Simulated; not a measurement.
# Ga2STe bilayer (like faces together) in a perpendicular field

What dipole does a perpendicular field induce in the Ga2STe bilayer (like faces together), and does the gap follow? A positive field points along +c.

Calculated with an electronic-structure code; plane-wave DFT, PBEsol-D3(BJ), built-in PAW, in the first sound run; inputs show where later runs differ.

This is a report of a sequence of runs, with most program output left out.

**1. The starting structure**

The cell holds 8 atoms: 2 Te, 4 Ga and 2 S. Cell: a = 3.845 Å, b = 3.845 Å, c = 54.801 Å, α = 90.0°, β = 90.0°, γ = 120.0°. Regions: layer 1: Ga2STe, 4 atoms (1 Te, 2 Ga and 1 S); layer 2: Ga2STe, 4 atoms (1 Te, 2 Ga and 1 S). Vacuum lies along c.

**2. Relaxation**

The starting cell is a guess, so the in-plane lattice and the atoms are relaxed first, with the slab cut off from its images along the normal.

Contents of input.yaml:

```yaml
crystal:
  lattice:
    - [3.8454, 0.0, 0.0]
    - [-1.9227, 3.3302140877, 0.0]
    - [0.0, 0.0, 54.801443625]
  atoms:
    - { symbol: Te, position: [0.3333333333, 0.6666666667, 0.3914130465] }
    - { symbol: Ga, position: [0.0, 0.0, 0.4171407833] }
    - { symbol: Ga, position: [0.0, 0.0, 0.4616651578] }
    - { symbol: S, position: [0.3333333333, 0.6666666667, 0.4726284583] }
    - { symbol: Te, position: [0.6666666667, 0.3333333333, 0.6085869535] }
    - { symbol: Ga, position: [0.3333333333, 0.6666666667, 0.5828592167] }
    - { symbol: Ga, position: [0.3333333333, 0.6666666667, 0.5383348422] }
    - { symbol: S, position: [0.6666666667, 0.3333333333, 0.5273715417] }
  periodic: [true, true, false]
kpoints:
  mp_grid: { grid: [12, 12, 1] }
hamiltonian:
  xc: pbesol
  dispersion: d3bj
scf:
  occupations: { method: fermi_dirac, width: 0.05 }
  convergence: { dr2_threshold: 1.0e-09 }
relax:
  f_tol: 0.004
  max_steps: 90
  cell: {}
output:
  write_potential: true
  write_density: true
  volumetric_format: npy
```

Run with:

```
dft run input.yaml --threads 4 --pin off --max-ram 6144MiB --backend cpu --events-out ev --progress --plain --runs-dir out
```

Run time: 4 min. Hardware: 4 threads of Intel Xeon Platinum 8259CL at 2.50GHz (Skylake/Cascade Lake), shared host; peak memory 1.7 GiB; 15 min of CPU time.

The steps of the relaxation:

```csv
step,energy less that of the first step (eV),largest force component (eV/Å),volume (Å³)
1,0.0000,1.4883,701.79
2,-0.4776,0.6794,696.68
3,-0.5557,0.5362,677.91
4,-0.5885,0.0826,685.45
5,-0.5944,0.0435,683.24
6,-0.5952,0.0229,681.08
7,-0.5952,0.0023,681.05
8*,-0.5942,0.0023,681.05
```

Relaxation steps marked * repeat the geometry before them on a plane-wave basis chosen anew for their cell, so energy and pressure can jump there.

Forces are held to the 6 operations that the run works with; a distortion that breaks them can't arise in this run.

```csv
cell as run,before,after,change
a (Å),3.845,3.788,-1.5 %
b (Å),3.845,3.788,-1.5 %
```

The atoms that moved most (Å, along periodic axes as changes of fractional coordinates times the final cell, across vacuum about the mean position):

```csv
atom,dx,dy,dz,length
Ga3,0.000,0.000,-0.244,0.244
Ga7,0.000,0.000,0.243,0.243
Ga2,0.000,0.000,-0.215,0.215
Ga6,0.000,0.000,0.215,0.215
Te5,0.000,0.000,0.188,0.188
Te1,0.000,0.000,-0.187,0.187
S4,0.000,0.000,0.120,0.120
S8,0.000,0.000,-0.119,0.119
```

The lattice constant a goes from 3.845 to 3.788 Å.

**3. Single point, field 0**

A sawtooth potential applies the field, turning back in the middle of the vacuum. With the dipole correction the typed value is the field outside the slab. The induced dipole is small, so the SCF threshold is tight.

The cell differs from the one that the last finished run ended in (c 54.801 → 30.276 Å).

Contents of input.yaml:

```yaml
crystal:
  lattice:
    - [3.7881650986, 0.0, 0.0]
    - [-1.8940825493, 3.2806472091, 0.0]
    - [0.0, 0.0, 30.2764068609]
  atoms:
    - { symbol: Te, position: [0.3333333333, 0.6666666667, 0.2972611658] }
    - { symbol: Ga, position: [0.0, 0.0, 0.3429106167] }
    - { symbol: Ga, position: [0.0, 0.0, 0.4225494963] }
    - { symbol: S, position: [0.3333333333, 0.6666666667, 0.4544201237] }
    - { symbol: Te, position: [0.6666666667, 0.3333333333, 0.7027388342] }
    - { symbol: Ga, position: [0.3333333333, 0.6666666667, 0.6570797269] }
    - { symbol: Ga, position: [0.3333333333, 0.6666666667, 0.5774181385] }
    - { symbol: S, position: [0.6666666667, 0.3333333333, 0.5456049374] }
kpoints:
  mp_grid: { grid: [12, 12, 1] }
  band_path:
    path: [[0, 0, 0], [0.5, 0, 0], [0.33333333, 0.33333333, 0], [0, 0, 0]]
    npoints: 16
hamiltonian:
  xc: pbesol
  dispersion: d3bj
scf:
  occupations: { method: fermi_dirac, width: 0.02585 }
  convergence: { dr2_threshold: 1.0e-10 }
efield:
  axis: 3
  dipole_correction: true
  ramp_position: 0.97
  ramp_width: 0.06
  amplitude: 0
output:
  dos: { projected: true, e_range: [-6, 5] }
  bader: true
  write_potential: true
  write_density: true
  volumetric_format: npy
  elf: true
```

It took 57 s on 4 threads; peak memory 1.3 GiB.

Numbers from this step:

- dipole along the normal: -0.002736 e·Å
- gap along the path: 0.8053 eV
- smallest direct gap along the path: 0.8053 eV
- step between the vacuum levels: 0.03983 eV
- ionisation energy, upper face: 4.643 eV
- electron affinity, upper face: 3.838 eV
- ionisation energy, lower face: 4.603 eV
- gap, the smaller of path and mesh: 0.8053 eV

Running mean over a fixed 2.7 Å (it still follows the layers) of the planar mean; the ramp of the sawtooth is left out. The electron's electrostatic potential energy less the Fermi level by z:

z (Å), electron's electrostatic potential energy less the Fermi level (eV) and a bar from the least value:
```
        4       4.20 ##############################
        5       4.20 ##############################
        6       4.13 ##############################
        7       3.06 ##########################
        8       0.95 ###################
        9      -2.60 ########
       10      -3.35 #####
       11      -2.41 ########
       12      -2.63 #######
       13      -4.84 
       14      -3.28 #####
       15      -0.62 ##############
       16      -2.36 ########
       17      -4.90 
       18      -3.20 ######
       19      -2.11 #########
       20      -3.08 ######
       21      -3.27 #####
       22       0.08 ################
       23       2.39 ########################
       24       4.09 #############################
       25       4.23 ##############################
       26       4.24 ##############################
       27       4.24 ##############################
```

The density of states has structure finer than the step of the table below, so its rows give means over 0.2 eV, whole bins alone (the curve runs from -6 to 2.38 eV). Peaks (eV: height): -4.37: 11.1, -4.07: 11.2, -3.46: 11.0, -2.91: 12.0, -2.72: 13.5, -2.50: 9.34, -2.36: 9.56.

Table of density of states by energy, zero at the Fermi level of the run, which the smearing sets inside the gap; means over each step:

energy (eV), density of states (states/eV a cell) and a bar:
```
     -5.8        1.2 #####
     -5.6        1.2 #####
     -5.4        1.9 #######
     -5.2        2.1 ########
     -5.0        2.9 ############
     -4.8        6.3 #########################
     -4.6        3.8 ###############
     -4.4        6.1 ########################
     -4.2        3.9 ###############
     -4.0        7.1 ############################
     -3.8        4.4 #################
     -3.6        4.5 ##################
     -3.4        7.6 ##############################
     -3.2        4.8 ###################
     -3.0        6.7 ##########################
     -2.8        6.0 #######################
     -2.6        4.1 ################
     -2.4        6.7 ##########################
     -2.2        5.6 ######################
     -2.0        4.1 ################
     -1.8        3.7 ###############
     -1.6        4.2 ################
     -1.4        2.7 ###########
     -1.2        2.0 ########
     -1.0        1.7 #######
     -0.8        1.1 ####
     -0.6        0.7 ###
     -0.4        0.1 
     -0.2        0.0 
      0.0        0.0 
      0.2        0.0 
      0.4        0.1 
      0.6        1.0 ####
      0.8        2.3 #########
      1.0        3.0 ############
      1.2        4.8 ###################
      1.4        5.7 ######################
      1.6        5.1 ####################
      1.8        5.5 ######################
      2.0        5.9 #######################
      2.2        3.5 ##############
```

Projected DOS per atom over height of the atomic layer and energy from the Fermi level. Layers: Te Ga Ga S S Ga Ga Te from below.

Values in states/eV, 22 rows by 8 columns, each cell a mean:
```
0.44 0.64 0.41 0.28 0.33 0.43 0.69 0.49
0.64 0.79 0.71 0.44 0.44 0.69 0.78 0.63
0.49 0.61 0.92 0.56 0.55 0.92 0.55 0.44
0.27 0.35 0.65 0.42 0.39 0.61 0.32 0.25
0.09 0.10 0.30 0.18 0.18 0.29 0.10 0.09
0.00 0.00 0.00 0.00 0.00 0.01 0.00 0.00
0.00 0.00 0.00 0.00 0.00 0.00 0.00 0.00
0.13 0.03 0.00 0.01 0.01 0.00 0.04 0.18
0.37 0.11 0.02 0.12 0.13 0.03 0.13 0.40
0.47 0.18 0.07 0.23 0.28 0.09 0.22 0.56
0.87 0.39 0.20 0.46 0.44 0.19 0.38 0.87
1.10 0.49 0.21 0.33 0.31 0.22 0.51 1.15
1.63 0.68 0.29 0.43 0.39 0.27 0.68 1.62
1.32 0.48 0.28 1.05 1.23 0.27 0.47 1.20
0.77 0.32 0.21 1.15 1.16 0.21 0.31 0.74
0.90 0.42 0.31 1.28 1.35 0.31 0.44 0.96
0.55 0.35 0.50 1.52 1.39 0.48 0.33 0.50
0.66 0.44 0.42 1.01 1.03 0.44 0.41 0.62
0.40 0.30 0.42 1.10 1.11 0.47 0.32 0.43
0.26 0.16 0.38 0.81 0.80 0.38 0.16 0.24
0.14 0.09 0.23 0.42 0.36 0.20 0.09 0.13
0.18 0.13 0.11 0.17 0.16 0.11 0.13 0.18
```
Columns: height of the atomic layer (Å) from 9 to 21.3 (not evenly spaced); rows upwards: energy from the Fermi level (eV) from -5.96 to 2.32.

Electronic bands along the path, in eV, zero at the Fermi level of the run, which the smearing sets inside the gap:

```csv
point,band 45,band 46,band 47,band 48,band 49,band 50,band 51,band 52
Γ,-0.44,-0.44,-0.40,-0.40,0.41,0.59,2.60,2.66
halfway,-1.56,-1.47,-1.43,-1.36,1.14,1.32,1.76,1.87
M,-2.51,-2.48,-2.17,-2.13,0.41,0.62,1.27,1.38
halfway,-2.83,-2.76,-2.50,-2.40,1.10,1.21,1.82,2.07
K,-2.93,-2.83,-2.49,-2.44,1.04,1.08,1.88,1.94
halfway,-2.47,-2.43,-1.51,-1.49,1.88,2.03,2.11,2.25
Γ,-0.44,-0.44,-0.40,-0.40,0.41,0.59,2.60,2.66
```

Electrostatic potential energy in the ca plane at fractional y = 0.667, with atoms of Te and S and Ga within 0.2 Å of it. With pseudopotentials it is smooth inside the atoms' cores, unlike the true potential.

Ten even steps from '0' (-22 eV) to '9' (6 eV), each cell a mean:
```
99999999998887778888777899999987888999999886
99999999999887678888767899999987789999999876
99999999988887778988777889999988888899998886
99999999864567889998887778999988766788876677
99999998524326899999874114899987411368731147
99999997279943799999850000699986100037400015
99999996289962799999840000599985000026300004
99999997369934899999860001699986100047510015
99999998522236899999875225899997522478742257
99999999875677888998887788999988777889887777
```
Columns run along c (16.0 Å, from fractional 0.17 to 0.70 of the cell; values clipped at the 3rd and 97th percentile), rows up along a (3.8 Å). Atoms in or near the plane, at fractional coordinates: Te at (0.30, 0.33), S at (0.45, 0.33), Ga at (0.66, 0.33), Ga at (0.58, 0.33).

ELF in the ca plane at fractional y = 0.667, with atoms of Te and S and Ga within 0.2 Å of it. It is the smooth field of the valence electrons, not physical close to the nuclei.

Ten even steps from '0' (0.00) to '9' (0.92), each cell a mean:
```
00000000000000001123344323344322232100257765
00000000000000000001123223454322211000367775
00000000000000001234455433343322343200256765
00000000000000135776666643221235777641024543
00000000000001368875445653100247888983012322
00000000000012578862013552000268735996101210
00000000000013579751002452000268603997101210
00000000000002578863114553100268856996101210
00000000000001367875445653100247888973012322
00000000000000125676666543222234677630035553
```
Columns run along c (16.0 Å, from fractional 0.06 to 0.58 of the cell), rows up along a (3.8 Å). Atoms in or near the plane, at fractional coordinates: Te at (0.30, 0.33), S at (0.45, 0.33), Ga at (0.58, 0.33).

Valence density in the ca plane at fractional y = 0.667, with atoms of Te and S and Ga within 0.2 Å of it. It is the smooth field of the valence electrons, not physical close to the nuclei.

Values in e/Å³, 6 rows by 16 columns, each cell a mean:
```
 0  0  0  0  0  0  0  0  0  0  0  0  0  0  0  0
 0  0  0  0  0  0  0  0  0  0  0  0  0  0  0  0
 0  0  0  1  1  0  0  0  1  0  0  0  1  0  1  0
 0  0  0  6  5  0  0  0  1  1  0  1 15  1 11  5
 0  0  0  4  3  0  0  0  1  1  0  0  8  0  6  3
 0  0  0  0  0  0  0  0  0  0  0  0  0  0  0  0
```
Columns run along c (16.0 Å, from fractional 0.17 to 0.70 of the cell), rows up along a (3.8 Å). Atoms in or near the plane, at fractional coordinates: Te at (0.30, 0.33), S at (0.45, 0.33), Ga at (0.66, 0.33), Ga at (0.58, 0.33).

The gap is 0.81 eV, with the valence edge 4.64 eV and the conduction edge 3.84 eV under the upper vacuum level. Spin-orbit coupling, left out in this run, matters for the bands of elements this heavy.

**4. Single point, field 0.05 V/Å**

input.yaml: that of step 3 with these lines changed.

```diff
@@ -30,6 +30,4 @@
   ramp_width: 0.06
-  amplitude: 0
+  amplitude: 0.05
 output:
-  dos: { projected: true, e_range: [-6, 5] }
-  bader: true
   write_potential: true
@@ -37,2 +35 @@
   volumetric_format: npy
-  elf: true
```

Wall time 29 s (4 threads); peak memory 1.2 GiB; 1.8 min of CPU time.

The dipole is 0.0445 e·Å, 0.0472 e·Å from its value without field, and the gap 0.763 eV.

**5. Atoms held, field -0.05 V/Å**

input.yaml: that of step 4 with these lines changed.

```diff
@@ -30,3 +30,3 @@
   ramp_width: 0.06
-  amplitude: 0.05
+  amplitude: -0.05
 output:
```

Run time: 28 s. Hardware: 4 threads; peak memory 1.2 GiB.

The dipole is -0.0499 e·Å, -0.0472 e·Å from its value without field, and the gap 0.813 eV.

**6. Atoms held, field 0.1 V/Å**

input.yaml: that of step 5 with these lines changed.

```diff
@@ -30,3 +30,3 @@
   ramp_width: 0.06
-  amplitude: -0.05
+  amplitude: 0.1
 output:
```

Elapsed: 25 s, on 4 threads; peak memory 1.2 GiB.

The dipole is 0.0917 e·Å, 0.0944 e·Å from its value without field, and the gap 0.717 eV.

**7. Single point, field 0.2 V/Å**

input.yaml: that of step 6 with these lines changed.

```diff
@@ -30,3 +30,3 @@
   ramp_width: 0.06
-  amplitude: 0.1
+  amplitude: 0.2
 output:
```

The job ended after 26 s (4 threads; peak memory 1.2 GiB).

The dipole is 0.186 e·Å, 0.189 e·Å from its value without field, and the gap 0.622 eV.

**8. Single point, field 0.3 V/Å**

input.yaml: that of step 7 with these lines changed.

```diff
@@ -30,4 +30,6 @@
   ramp_width: 0.06
-  amplitude: 0.2
+  amplitude: 0.3
 output:
+  dos: { projected: true, e_range: [-6, 5] }
+  bader: true
   write_potential: true
@@ -35 +37,2 @@
   volumetric_format: npy
+  elf: true
```

Wall time 56 s (4 threads); peak memory 1.3 GiB.

The dipole is 0.281 e·Å, 0.283 e·Å from its value without field, and the gap 0.525 eV.

**9. Response, atoms held**

This step: plane-wave DFT, PBEsol-D3(BJ), built-in PAW; response to a field along the normal, atoms held.

The dipoles give the slope, and the difference of two potentials shows where the field is screened.

This step gave:

* equivalent conductor thickness p/(ε₀AE): 13.74 Å
* distance between the outer atoms: 12.28 Å

The dipole of the cell by applied field:

```csv
applied field (V/Å),dipole of the cell (e·Å)
-0.050,-0.0499
0.000,-0.00274
0.050,0.0445
0.100,0.0917
0.200,0.186
0.300,0.281
```

Local field over the applied field, running mean. From the potentials at -0.05 and 0.05 V/Å; running mean over 2.5 Å. Table of local field over applied field by z:

```csv
z (Å),local field over applied field
5,0.992
6,0.941
7,0.725
8,0.373
9,0.0884
10,0.0455
11,0.0812
12,0.0946
13,0.0895
14,0.173
15,0.258
16,0.206
17,0.103
18,0.0867
19,0.0970
20,0.0510
21,0.0551
22,0.278
23,0.631
24,0.903
25,0.985
26,0.998
```

The induced electron density oscillates, so the rows of the table below give means over windows of 1 Å about each position, cut where the curve ends. Its maxima inside the range that stand out by 2 % of the span (Å: e/Å³ per V/Å): 7.7: 0.00346, 11.2: 5.8e-4, 12.8: 0.00105, 15.7: 0.00181, 18.2: 5.3e-4, 19.9: 0.00123. Its minima: 10.4: -0.00123, 12.1: -5.3e-4, 14.6: -0.0018, 17.5: -0.00109, 19.1: -5.7e-4, 22.6: -0.00345.

Electrons, planar mean, per unit field. The induced electron density by z; means over each step:

```csv
z (Å),induced electron density (e/Å³ per V/Å)
5,4.5e-5
6,3.4e-4
7,0.00181
8,0.00272
9,7.0e-4
10,-5.9e-4
11,3.6e-5
12,-1.8e-4
13,3.5e-4
14,-0.00113
15,-4.6e-4
16,0.00142
17,7.3e-5
18,-1.0e-4
19,-2.2e-4
20,8.2e-4
21,-4.4e-4
22,-0.00207
23,-0.00246
24,-5.7e-4
25,-8.0e-5
26,-1.4e-5
```

The smaller of the gaps on the path and on the k-mesh, counted as 0 under 0.03 eV. Table of gap by applied field:

```csv
applied field (V/Å),gap (eV)
-0.050,0.813
0.000,0.805
0.050,0.762
0.100,0.717
0.200,0.622
0.300,0.524
```

By hand: between -0.05 and 0.05 V/Å the dipole changes by 0.09440 e·Å, a slope of 0.9440 e·Å²/V. A perfect conductor of thickness t has p = ε₀AEt, so t = 180.95 × 0.9440 / 12.428 = 13.74 Å (e/ε₀ = 180.95 V·Å, A in Å²).

The induced dipole is that of a conductor 13.74 Å thick.

**10. With spin-orbit coupling**

This step: plane-wave DFT, PBE, fully relativistic PAW with spin-orbit coupling.

Heavy atoms split their bands by spin-orbit coupling, so this run uses fully relativistic files and two-component states.

input.yaml: that of step 8 with these lines changed.

```diff
@@ -16,11 +16,12 @@
   mp_grid: { grid: [12, 12, 1] }
-  band_path:
-    path: [[0, 0, 0], [0.5, 0, 0], [0.33333333, 0.33333333, 0], [0, 0, 0]]
-    npoints: 16
+  band_path: { path: [[0, 0, 0], [0.12, 0, 0]], npoints: 24 }
 hamiltonian:
-  xc: pbesol
-  dispersion: d3bj
+  xc: pbe
+  pseudopotentials: { kind: paw_fr }
+magnetization:
+  noncollinear: true
+  spin_orbit: true
 scf:
   occupations: { method: fermi_dirac, width: 0.02585 }
-  convergence: { dr2_threshold: 1.0e-10 }
+  convergence: { dr2_threshold: 1.0e-09 }
 efield:
@@ -30,6 +31,4 @@
   ramp_width: 0.06
-  amplitude: 0.3
+  amplitude: 0
 output:
-  dos: { projected: true, e_range: [-6, 5] }
-  bader: true
   write_potential: true
@@ -37,2 +36 @@
   volumetric_format: npy
-  elf: true
```

Elapsed: 2.7 min, on 4 threads; peak memory 4.1 GiB; 11 min of CPU time.

This step gave:

- dipole along the normal: -0.002735 e·Å
- gap along the path: 0.5846 eV
- smallest direct gap along the path: 0.5846 eV
- step between the vacuum levels: 0.03982 eV
- ionisation energy, upper face: 4.276 eV
- electron affinity, upper face: 3.691 eV
- ionisation energy, lower face: 4.236 eV
- gap, the smaller of path and mesh: 0.5804 eV

The electronic bands at the labelled points (eV, zero at the Fermi level of the run, which the smearing sets inside the gap):

```csv
point,band 93,band 94,band 95,band 96,band 97,band 98,band 99,band 100
Γ,-0.31,-0.31,-0.28,-0.28,0.31,0.31,0.49,0.49
halfway,-0.55,-0.54,-0.51,-0.50,0.51,0.52,0.65,0.66
end,-0.88,-0.86,-0.84,-0.82,0.93,0.95,1.02,1.03
```

The gap is 0.58 eV, with the valence edge 4.28 eV and the conduction edge 3.69 eV under the upper vacuum level.

**11. Spin splitting near the zone centre, field 0**

This step: plane-wave DFT, PBE, fully relativistic PAW with spin-orbit coupling; spin splitting near the zone centre.

Levels that meet at the zone centre are followed outwards; a split that grows in proportion to k gives the Rashba parameter as ΔE/2k.

This step gave:

* largest split over 2k that stays linear in k: 0.09573 eV Å

(Part 1 of 2 ends here.)

[Logs are printed without paths, hosts, clocks, repeated set-up lines and the standing remarks that a program may print on its own settings, such as how far it seeks lower states.]

[Hosts, paths, dates, database ids (printed as entryN), source tags and the programs' standing remarks are cut or masked in the printed files.]

[Maps of the electrostatic potential energy from the program leave out the sawtooth potential of an applied field or a dipole correction, so their vacuum need not be flat; planar profiles and work functions include it.]

[The density of states shown here was stored with 400 of the rows of the run's finer table, so its peaks can read low, often by over a quarter, or be missed, and its means over a window can be off by a tenth or more.]
